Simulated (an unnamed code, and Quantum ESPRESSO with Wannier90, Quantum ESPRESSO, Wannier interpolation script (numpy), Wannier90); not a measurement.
**Do two codes agree on the Hall response of free-standing triangular Re monolayer, spacing 3.069 A?**

The same cell of free-standing triangular Re monolayer, spacing 3.069 A goes through two programs. Which numbers are robust?

Main program and level: unnamed code, and Quantum ESPRESSO with Wannier90; PBE, plane waves, spinors with spin–orbit coupling; Wannier interpolation.

## 1. The structure

The cell holds 1 atom: 1 Re. Cell: a = 3.069 Å, b = 3.069 Å, c = 14.000 Å, α = 90.0°, β = 90.0°, γ = 120.0°. model lattice. Vacuum lies along c.

 

## 2. SCF on spinors, the unnamed code

Anomalous and spin Hall currents need spin–orbit coupling here, so the states are spinors from the start. The run fixes the density and the energy scale for the windows of the Wannier step. With the coupling on, the direction of the moments lowers the symmetry and decides which components may be finite. A path through the zone is solved too, as a test for the model.

Starting order: parallel moments, majority spin along (0.00, 0.00, 1.00).

input.yaml reads:

```yaml
crystal:
  lattice:
    - [3.069, 0.0, 0.0]
    - [-1.5345, 2.657832, 0.0]
    - [0.0, 0.0, 14.0]
  atoms:
    - { symbol: Re, position: [0.0, 0.0, 0.5], spin: 1.0, spin_axis: [0.0, 0.0, 1.0] }
kpoints:
  mp_grid: { grid: [8, 8, 1] }
  band_path:
    path:
      - [0.0, 0.0, 0.0]
      - [0.4999999975, 3.4e-09, 0.0]
      - [0.3333333317, 0.3333333384, 0.0]
      - [0.0, 0.0, 0.0]
    npoints: 15
scf:
  occupations: { method: fermi_dirac, width: 0.05 }
  n_extra_bands: 13
  max_iter: 120
hamiltonian:
  xc: pbe
  pseudopotentials: { kind: nc_fr }
magnetization:
  noncollinear: true
  spin_orbit: true
basis:
  ecutwfc: 780.0
output:
  write_bands: true
  eigenvalues: true
checkpoint:
  write: ck
```

The run is started by

```
$ dft run input.yaml --threads 2 --pin off --max-ram 6144MiB --backend cpu --events-out ev --progress --plain --runs-dir out
```

Numbers of over 12 decimals in the logs are rounded to 6 here.

The program printed:

```text
Warning: basis.ecutwfc = 780 eV is below the records' recommended 979.609905 eV, and the density's cutoff is lower with it unless basis.ecutrho_ratio is high enough to keep the records' density cutoff: compare with a run at a higher cutoff
scf.n_extra_bands = 13 over 15 filled bands (N_el = 15.0): the run solves 28 bands
Engine: dft, aarch64-unknown-linux-gnu
Pseudopotentials: kind: nc_fr
[...]
k-point 0: bands = [... 11 lower, -2.4849, -1.9026, -1.7145, -1.5637, -1.0996, -0.3867, -0.3760, -0.0838, ... 9 higher]
  k-point 1: bands = [... 11 lower, -2.5472, -1.9957, -1.7300, -1.5637, -1.0864, -0.9437, -0.7020, -0.2932, ... 9 higher]
  k-point 2: bands = [... 11 lower, -2.5662, -2.5495, -2.1685, -1.6155, -0.9574, -0.7043, -0.3964, 0.0197, ... 9 higher]
  k-point 9: bands = [... 11 lower, -2.2537, -2.0684, -2.0454, -1.6927, -1.4783, -1.0455, 0.2481, 3.3628, ... 9 higher]
[key lines of the parts left out:]
SCF converged after 17 iterations
Magnetization: |M| = 1.6433 μB,  M = (-0.0000, -0.0000, +1.6433) μB
Free energy (F): -2361.878021 eV
Fermi energy:    -1.207472 eV
```

Elapsed: 33 s, on 2 threads of Arm Neoverse V2, shared host; peak memory 0.67 GiB.

Numbers from this step:

```
Fermi energy  : -1.207 eV
magnetization : 1.643 μB
```

The run ends ferromagnetic, in the typed pattern.

The cutoff lies under the one recommended for these potentials, to save time; total energies need not be converged at it.

## 3. Wannier functions

The dense sums are done on a tight-binding model made from this coarse mesh. The frozen window covers the Fermi energy, where the model has to be best; the outer window reaches high to give the trial orbitals states to project on.

Trial orbitals: Re 6s, Re 6p and Re 5d (18 spinor functions). The windows are counted from the Fermi energy of the run before: outer to 38.0 eV above it, frozen to 3.0 eV.

input.yaml, the sections that differ from step 2:

```yaml
kpoints:
  mp_grid: { grid: [8, 8, 1] }
checkpoint:
  read: ck
  post_process_only: true
output:
  wannier:
    kmesh: [5, 5, 1]
    projections:
      - { species: Re, l: s, shell: 6 }
      - { species: Re, l: p, shell: 6 }
      - { species: Re, l: d, shell: 5 }
    seedname: w
    disentanglement: { window: [-7.04, 36.79], frozen_window: [-7.04, 1.79] }
# crystal, scf, hamiltonian, magnetization, basis: as in step 2
```

The program printed:

```text
[...]
Re: the file doesn't list 6p, so it is added from the neutral free atom
[...]
Crystal: 1 atoms, lattice volume = 114.196 Å³
Basis set: ecut = 780 eV, 5565 PW (Γ)
Bands: 28, of which v1, the nominal top of the filled ones, is band 15 counted from 1 (14 counted from 0)
Symmetry: 12 space group operations + 12 with time reversal
[...]
k-points: 10 of 64 (time reversal used)
[...]
--- Band table (eV; the first three rows and the last of 10) ---
  k-point 0: bands = [... 11 lower, -2.4849, -1.9026, -1.7145, -1.5637, -1.0996, -0.3867, -0.3760, -0.0838, ... 9 higher]
  k-point 1: bands = [... 11 lower, -2.5472, -1.9957, -1.7300, -1.5637, -1.0864, -0.9437, -0.7020, -0.2932, ... 9 higher]
  k-point 2: bands = [... 11 lower, -2.5662, -2.5495, -2.1685, -1.6155, -0.9574, -0.7043, -0.3964, 0.0197, ... 9 higher]
  k-point 9: bands = [... 11 lower, -2.2537, -2.0684, -2.0454, -1.6927, -1.4783, -1.0455, 0.2481, 3.3628, ... 9 higher]
[key lines of the parts left out:]
Magnetization: |M| = 1.6433 μB,  M = (+0.0000, -0.0000, +1.6433) μB
Free energy (F): -2361.878021 eV
Fermi energy:    -1.207472 eV
```

The job ended after 3 min (2 threads; peak memory 1.6 GiB).

The run wrote the overlaps, projections and energies for the next step.

## 4. Sums over the zone

Now the model is summed over the zone. Several meshes show the convergence; the finer ones use the symmetry of the state to skip equivalent points.

A script picks the subspace from the projections, lowers the spread by a short descent, and takes spin and orbital operators from the orthonormalised projections. Pairs of states closer than 0.02 eV are damped in the spin and orbital sums (the key broadening serves the optics alone). Meshes are rounded to multiples of the Wannier mesh, and the results are averaged over the point group, which imposes its zeros and equalities. The tops of the windows are set anew from the energies on the Wannier mesh. The cell holds 14.0 Å along the normal, vacuum included. Logs give S/cm of that cell; tables and results give the sheet's conductance, and components with a current or field along the normal have no meaning. The axis is that of the majority spin, which the programs print as a positive magnetization.

berry.in reads:

```
seed = w
model = projections
fermi_energy = -1.20747
temperature = 300
threads = 2
electrons = 7
moments = -0.000 -0.000 1.010
meshes = 60 60 1  130 130 1  195 195 1
reduce_mesh = true
outer_window = -7.04 36.71
frozen_window = -7.04 1.79
subspace_iterations = 15
spread_steps = 150
start = atomic
broadening = 0.1
plane = -0.5 -0.5 -0.0  1 0 0  0 1 0
plane_points = 61
node_window = 0.2
node_mesh = 14
tight_binding_limit = true
bands_file = bands.tsv
path = 0 0 0  0.5 3.4e-09 0  0.33333333 0.33333334 0  0 0 0
check_window = 1.5
```

The run is started by

```
$ python berry.py berry.in
```

The program printed:

```text
Wannier interpolation of Berry-phase quantities

 bands 149, functions 18, k-points 25 (5 5 1), neighbours 8
 states in the outer window: 117 to 140; frozen: 10 to 14
 subspace: Omega_I = 17.5505 A^2 after 15 iterations; least singular value of the projections 1.07e-01; spread descent 150 steps; share on the trial orbitals 0.9475
 total spread 23.0720 A^2
   n      centre (A)                     spread (A^2)
   1    0.0962    0.6729    7.0041     1.2457
   2    0.1470   -0.6450    7.0007     1.2545
   3    0.0264    0.0465    6.0205     1.6129
   4    0.0521   -0.0946    6.0538     1.3553
   5   -0.7275    0.0054    7.0142     1.2720
   6   -0.7440   -0.0456    6.9832     1.2914
[...]
sums are averaged over 24 operations of the point group (12 with time reversal)
 Fermi level of the model for 7 electrons at 300 K: -1.2020 eV (+5 meV from the typed one)

 bands on the path within 1.5 eV of the Fermi level: miss against the run's own, r.m.s. 29.5 meV, largest 241 meV (683 levels)
 model ready after 4 s

 anomalous Hall conductivity at the Fermi level (S/cm)
   mesh            T = 0: yz          zx          xy    |  T: yz          zx          xy       seconds   points summed
   60   60    1          0.0         0.0      -754.2  |         0.0         0.0      -717.0       0.9      3600
  130  130    1          0.0         0.0      -766.0  |         0.0         0.0      -721.4       0.5      1750
  195  195    1          0.0         0.0      -764.0  |         0.0         0.0      -720.6       0.9      3675
 mesh 60 60 1: spin Hall z:xy x:yz y:zx     136.4      35.8      49.7; orbital    1205.1    -203.6     400.3; Nernst   0.000   0.000  -1.196
 mesh 130 130 1: spin Hall z:xy x:yz y:zx     140.9      35.8      52.3; orbital    1206.3    -204.0     401.2; Nernst   0.000   0.000  -1.103
 mesh 195 195 1: spin Hall z:xy x:yz y:zx     141.2      35.8      52.3; orbital    1206.6    -204.0     401.7; Nernst   0.000   0.000  -1.111
 without the off-diagonal position elements, mesh 130 130 1, at T:         0.0         0.0      -718.9
 largest part removed by the averaging on the shifted mesh 60 60 1 (noise of model and mesh): ahc 0, shc 7, ohc 34

 at the Fermi level, T = 300 K: states below 7.000, density of states 1.584 /eV a cell
 anomalous Nernst conductivity yz zx xy (A/(m K)):     0.000     0.000    -1.111
 plasma energies xx yy zz (eV):    3.621    3.621    0.000
 spin moment of the model (muB):    0.000    0.000    1.537
 orbital moment about the atoms (muB):   0.0000   0.0000   0.1839
 spin Hall conductivity ((hbar/e) S/cm); rows current, columns field
   x         0.0        0.0        0.0
             0.0        0.0       35.8
             0.0      -52.3        0.0
   y         0.0        0.0      -35.8
             0.0        0.0        0.0
            52.3        0.0        0.0
   z         0.0      141.2        0.0
          -141.2        0.0        0.0
             0.0        0.0        0.0
 orbital (atom-centred) Hall conductivity ((hbar/e) S/cm); rows current, columns field
   x         0.0        0.0        0.0
             0.0        0.0     -204.0
             0.0     -401.7        0.0
   y         0.0        0.0      204.0
             0.0        0.0        0.0
           401.7        0.0        0.0
   z         0.0     1206.6        0.0
         -1206.6        0.0        0.0
             0.0        0.0        0.0
[...]
curvature map on 61 x 61 points: largest |Omega| x y z (A^2)        0.1        0.1      113.1

 touching points of neighbouring bands within 0.2 eV: 6 found (1 s; the search isn't exhaustive)
    k (fractional)              lower band  E-EF (eV)  Chern number
  -0.0970  -0.1091   0.0000        8       0.100 line or unresolved
  -0.2046   0.1183   0.0000        8       0.101 line or unresolved
   0.3755  -0.4254   0.0000        6       0.098 line or unresolved
  -0.4752   0.3647   0.0000        6      -0.099 line or unresolved
  -0.0003   0.3935   0.0000        6       0.147 line or unresolved
   0.4006  -0.0137   0.0000        6       0.143 line or unresolved

 done after 8 s
```

Elapsed: 8.5 s, on 2 threads; peak memory 0.37 GiB.

The model follows the run's bands within 1.5 eV of the Fermi energy to 29 meV r.m.s. and 241 meV at worst, inside the 50 and 400 meV that were set as limits.

On the meshes from coarse to fine the Hall conductance at 300 K reads -2.591, -2.607 and -2.604 e²/h. The last step changes it by under 1 %, so at the Fermi energy the sum has settled for this model.

On the meshes from coarse to fine the spin Hall component z:xy at 300 K reads 0.493, 0.509 and 0.510 (hbar/e) e²/h. The last step changes it by under 1 %, so at the Fermi energy the sum has settled for this model.

T = 300 K, mesh [195, 195, 1]. The anomalous Hall conductivity, xy by shift of the Fermi energy, zero at the neutral filling:

```csv
shift of the Fermi energy (eV),"anomalous Hall conductivity, xy (e²/h)"
-1.50,-0.968
-1.40,0.363
-1.30,2.55
-1.20,4.46
-1.10,4.13
-1.00,3.23
-0.90,0.916
-0.80,-0.584
-0.65,-0.994
-0.55,-0.531
-0.45,-0.459
-0.35,-0.852
-0.25,-1.28
-0.15,-1.49
-0.05,-2.61
0.00,-2.60
0.05,-2.07
0.15,1.04
0.25,1.69
0.35,-0.311
0.45,-0.928
0.55,-0.97
0.65,-0.7
0.80,0.991
0.90,-0.122
1.00,-1.52
1.10,-2.71
1.20,-4.43
1.30,-4.34
1.40,-3.44
1.50,-1.53
```

T = 300 K, mesh [195, 195, 1]. The spin Hall conductivity, z:xy by shift of the Fermi energy, zero at the neutral filling:

shift of the Fermi energy (eV), spin Hall conductivity, z:xy ((hbar/e) e²/h) and a bar from the least value:
```
    -1.50      -1.55 
    -1.35      -0.85 ##########
    -1.20      -1.17 #####
    -1.05      -0.50 ###############
    -0.95      -0.79 ###########
    -0.80      -0.79 ###########
    -0.65       0.32 ##########################
    -0.50      -0.02 #####################
    -0.35      -0.14 ####################
    -0.20      -0.14 ####################
    -0.05       0.40 ###########################
     0.00       0.51 #############################
     0.05       0.58 ##############################
     0.20       0.56 ##############################
     0.35       0.33 ##########################
     0.50       0.27 ##########################
     0.65       0.34 ##########################
     0.80       0.40 ###########################
     0.95       0.41 ###########################
     1.05       0.46 ############################
     1.20       0.59 ##############################
     1.35      -0.71 ############
     1.50      -0.13 ####################
```

## 5. SCF on spinors, Quantum ESPRESSO

The second program starts from the same cell and the same pattern of moments (typed as fractions of the valence charge, somewhat larger).

Starting order: parallel moments, majority spin along (0.00, 0.00, 1.00).

scf.in reads:

```
&control
  calculation = 'scf', prefix = 'w', outdir = './tmp', pseudo_dir = './pseudo'
/
&system
  ibrav = 0, nat = 1, ntyp = 1
  ecutwfc = 61
  occupations = 'smearing', smearing = 'fd', degauss = 0.003675
  nbnd = 29
  noncolin = .true., lspinorb = .true.
  starting_magnetization(1) = 0.100, angle1(1) = 0.0000, angle2(1) = 0.0000
/
&electrons
  conv_thr = 1e-09, mixing_beta = 0.4, mixing_mode = 'plain', electron_maxstep = 100
/
CELL_PARAMETERS angstrom
 3.06900000 0.00000000 0.00000000
 -1.53450000 2.65783200 0.00000000
 0.00000000 0.00000000 14.00000000
ATOMIC_SPECIES
 Re 1.0 Re.upf
ATOMIC_POSITIONS crystal
 Re 0.00000000 0.00000000 0.50000000
K_POINTS automatic
 8 8 1 0 0 0
```

The run is started by

```
$ OMP_NUM_THREADS=1 mpirun -n 2 pw.x -nk 2 -in scf.in > scf.out
```

The program printed:

```text
[excerpt: banner, timings and solver notes left out]
Program PWSCF v.7.5 starts
     bravais-lattice index     =            0
     lattice parameter (alat)  =       5.7996  a.u.
     unit-cell volume          =     770.6356 (a.u.)^3
     number of atoms/cell      =            1
     number of atomic types    =            1
     number of electrons       =        15.00
     number of Kohn-Sham states=           29
[...]
Called by *egterg:
     Called by h_psi:
     General routines
     Parallel routines
=------------------------------------------------------------------------------=
   JOB DONE.
=------------------------------------------------------------------------------=
=------------------------------------------------------------------------------=
   JOB DONE.
=------------------------------------------------------------------------------=
[key lines of the parts left out:]
total magnetization       =     0.00    -0.00     1.65 Bohr mag/cell
!    total energy              =    -173.59480612 Ry
the Fermi energy is    -1.2008 ev
convergence has been achieved in  13 iterations
```

Numbers from this step:

- Fermi energy: -1.201 eV
- magnetization: 0, 0, 1.65 μB
- absolute magnetization: 1.65 μB

The run ends ferromagnetic, in the typed pattern.

## 6. Non-self-consistent run

This interface needs every point of a uniform mesh, without symmetry, and many empty states for the outer window.

nscf.in reads:

```
&control
  calculation = 'nscf', prefix = 'w', outdir = './tmp', pseudo_dir = './pseudo', verbosity = 'low'
/
&system
  ibrav = 0, nat = 1, ntyp = 1
  ecutwfc = 61
  occupations = 'smearing', smearing = 'fd', degauss = 0.003675
  nbnd = 89
  noncolin = .true., lspinorb = .true.
  starting_magnetization(1) = 0.100, angle1(1) = 0.0000, angle2(1) = 0.0000
  nosym = .true., noinv = .true.
/
&electrons
  conv_thr = 1e-09, mixing_beta = 0.4, mixing_mode = 'plain', electron_maxstep = 100, diago_full_acc = .true.
/
CELL_PARAMETERS angstrom
 3.06900000 0.00000000 0.00000000
 -1.53450000 2.65783200 0.00000000
 0.00000000 0.00000000 14.00000000
ATOMIC_SPECIES
 Re 1.0 Re.upf
ATOMIC_POSITIONS crystal
 Re 0.00000000 0.00000000 0.50000000
K_POINTS crystal
25
 0.0000000000 0.0000000000 0.0000000000 0.04000000
 0.0000000000 0.2000000000 0.0000000000 0.04000000
 0.0000000000 0.4000000000 0.0000000000 0.04000000
 ... (the rest of the uniform mesh)
```

The run is started by

```
$ OMP_NUM_THREADS=1 mpirun -n 2 pw.x -nk 2 -in nscf.in > nscf.out
```

The program printed:

```text
[excerpt: banner, timings and solver notes left out]
[banner, memory and clock lines left out]
     bravais-lattice index     =            0
     lattice parameter (alat)  =       5.7996  a.u.
     unit-cell volume          =     770.6356 (a.u.)^3
     number of atoms/cell      =            1
     number of atomic types    =            1
     number of electrons       =        15.00
     number of Kohn-Sham states=           89
     kinetic-energy cutoff     =      61.0000  Ry
     charge density cutoff     =     244.0000  Ry
[...]
18.7837  18.9113  18.9488  19.1624  19.2354  19.5759  19.6721  19.9924
    20.2726  20.6419  20.9684  21.5195  22.3323  22.5968  23.0111  23.1129
    23.3782  23.6054  23.7306  23.8438  24.0723  24.1407  24.8947  25.2299
    25.3167  25.5682  25.8999  26.0293  26.2694  26.5239  27.1325  27.3977
    27.8065
     the Fermi energy is    -1.1105 ev
     (compare with:    -1.2008 eV, computed in scf)
     XML data file, pseudopotentials, collected wavefunctions
```

## 7. The interface to Wannier90

Overlaps between neighbouring points give spreads and the position operator; the spin matrices serve the spin current.

pw2wan.in reads:

```
&inputpp
  outdir = './tmp', prefix = 'w', seedname = 'w'
  write_mmn = .true., write_amn = .true., write_spn = .true., spn_formatted = .true.
/
```

The run is started by

```
$ OMP_NUM_THREADS=1 mpirun -n 2 pw2wannier90.x -in pw2wan.in > pw2wannier90.out
```

The program printed:

```text
[excerpt: banner, timings and solver notes left out]
[banner, memory and clock lines left out]
     Reading nscf_save data
     ./tmp/w.save/
     IMPORTANT: XC functional enforced from input :
     Exchange-correlation= PBE
                           (   1   4   3   4   0   0   0)
     Any further DFT definition will be discarded
     Please, verify this is what you really want
     Reading collected, re-writing distributed wavefunctions
      Spin CASE ( non-collinear )
  Wannier mode is: standalone
  -----------------
  *** Reading nnkp
  -----------------
[...]
0.000000    0.000000    2.280873  1  1  1    1.000000
[... cut ...]
  *** Compute  A projections
  Number of local k points =       25
  AMN calculated
  ---------------
  *** Compute  M
  ---------------
  Number of local k points =       25
  MMN calculated
  ------------------
  *** Compute  Spin
  ------------------
  Number of local k points =       25
  SPIN calculated
  *** Orbital terms are not computed
  *** SHC terms are not computed
  ----------------
  *** Write bands
  ----------------
  *** Plot info is not printed
  *** Parity info is not printed
  ------------
  *** Stop pp
  ------------
     Internal routines:
     Internal routines:
```

(Part 1 of 2 ends here.)

[Logs and program files are shortened in this print: banners, set-up blocks, solver, clock and traceback lines can be left out without a mark of their own.]

[Logs are printed without paths, hosts, clocks, repeated set-up lines and the standing remarks that a program may print on its own settings, such as how far it seeks lower states.]

[Hosts, paths, dates, database ids (printed as entryN), source tags and the programs' standing remarks are cut or masked in the printed files.]

[Where a cell is said to come from a database of computed structures, the database is the Materials Project.]

[Lattice constants of own cells that a recipe calls measured were typed without a cited source.]
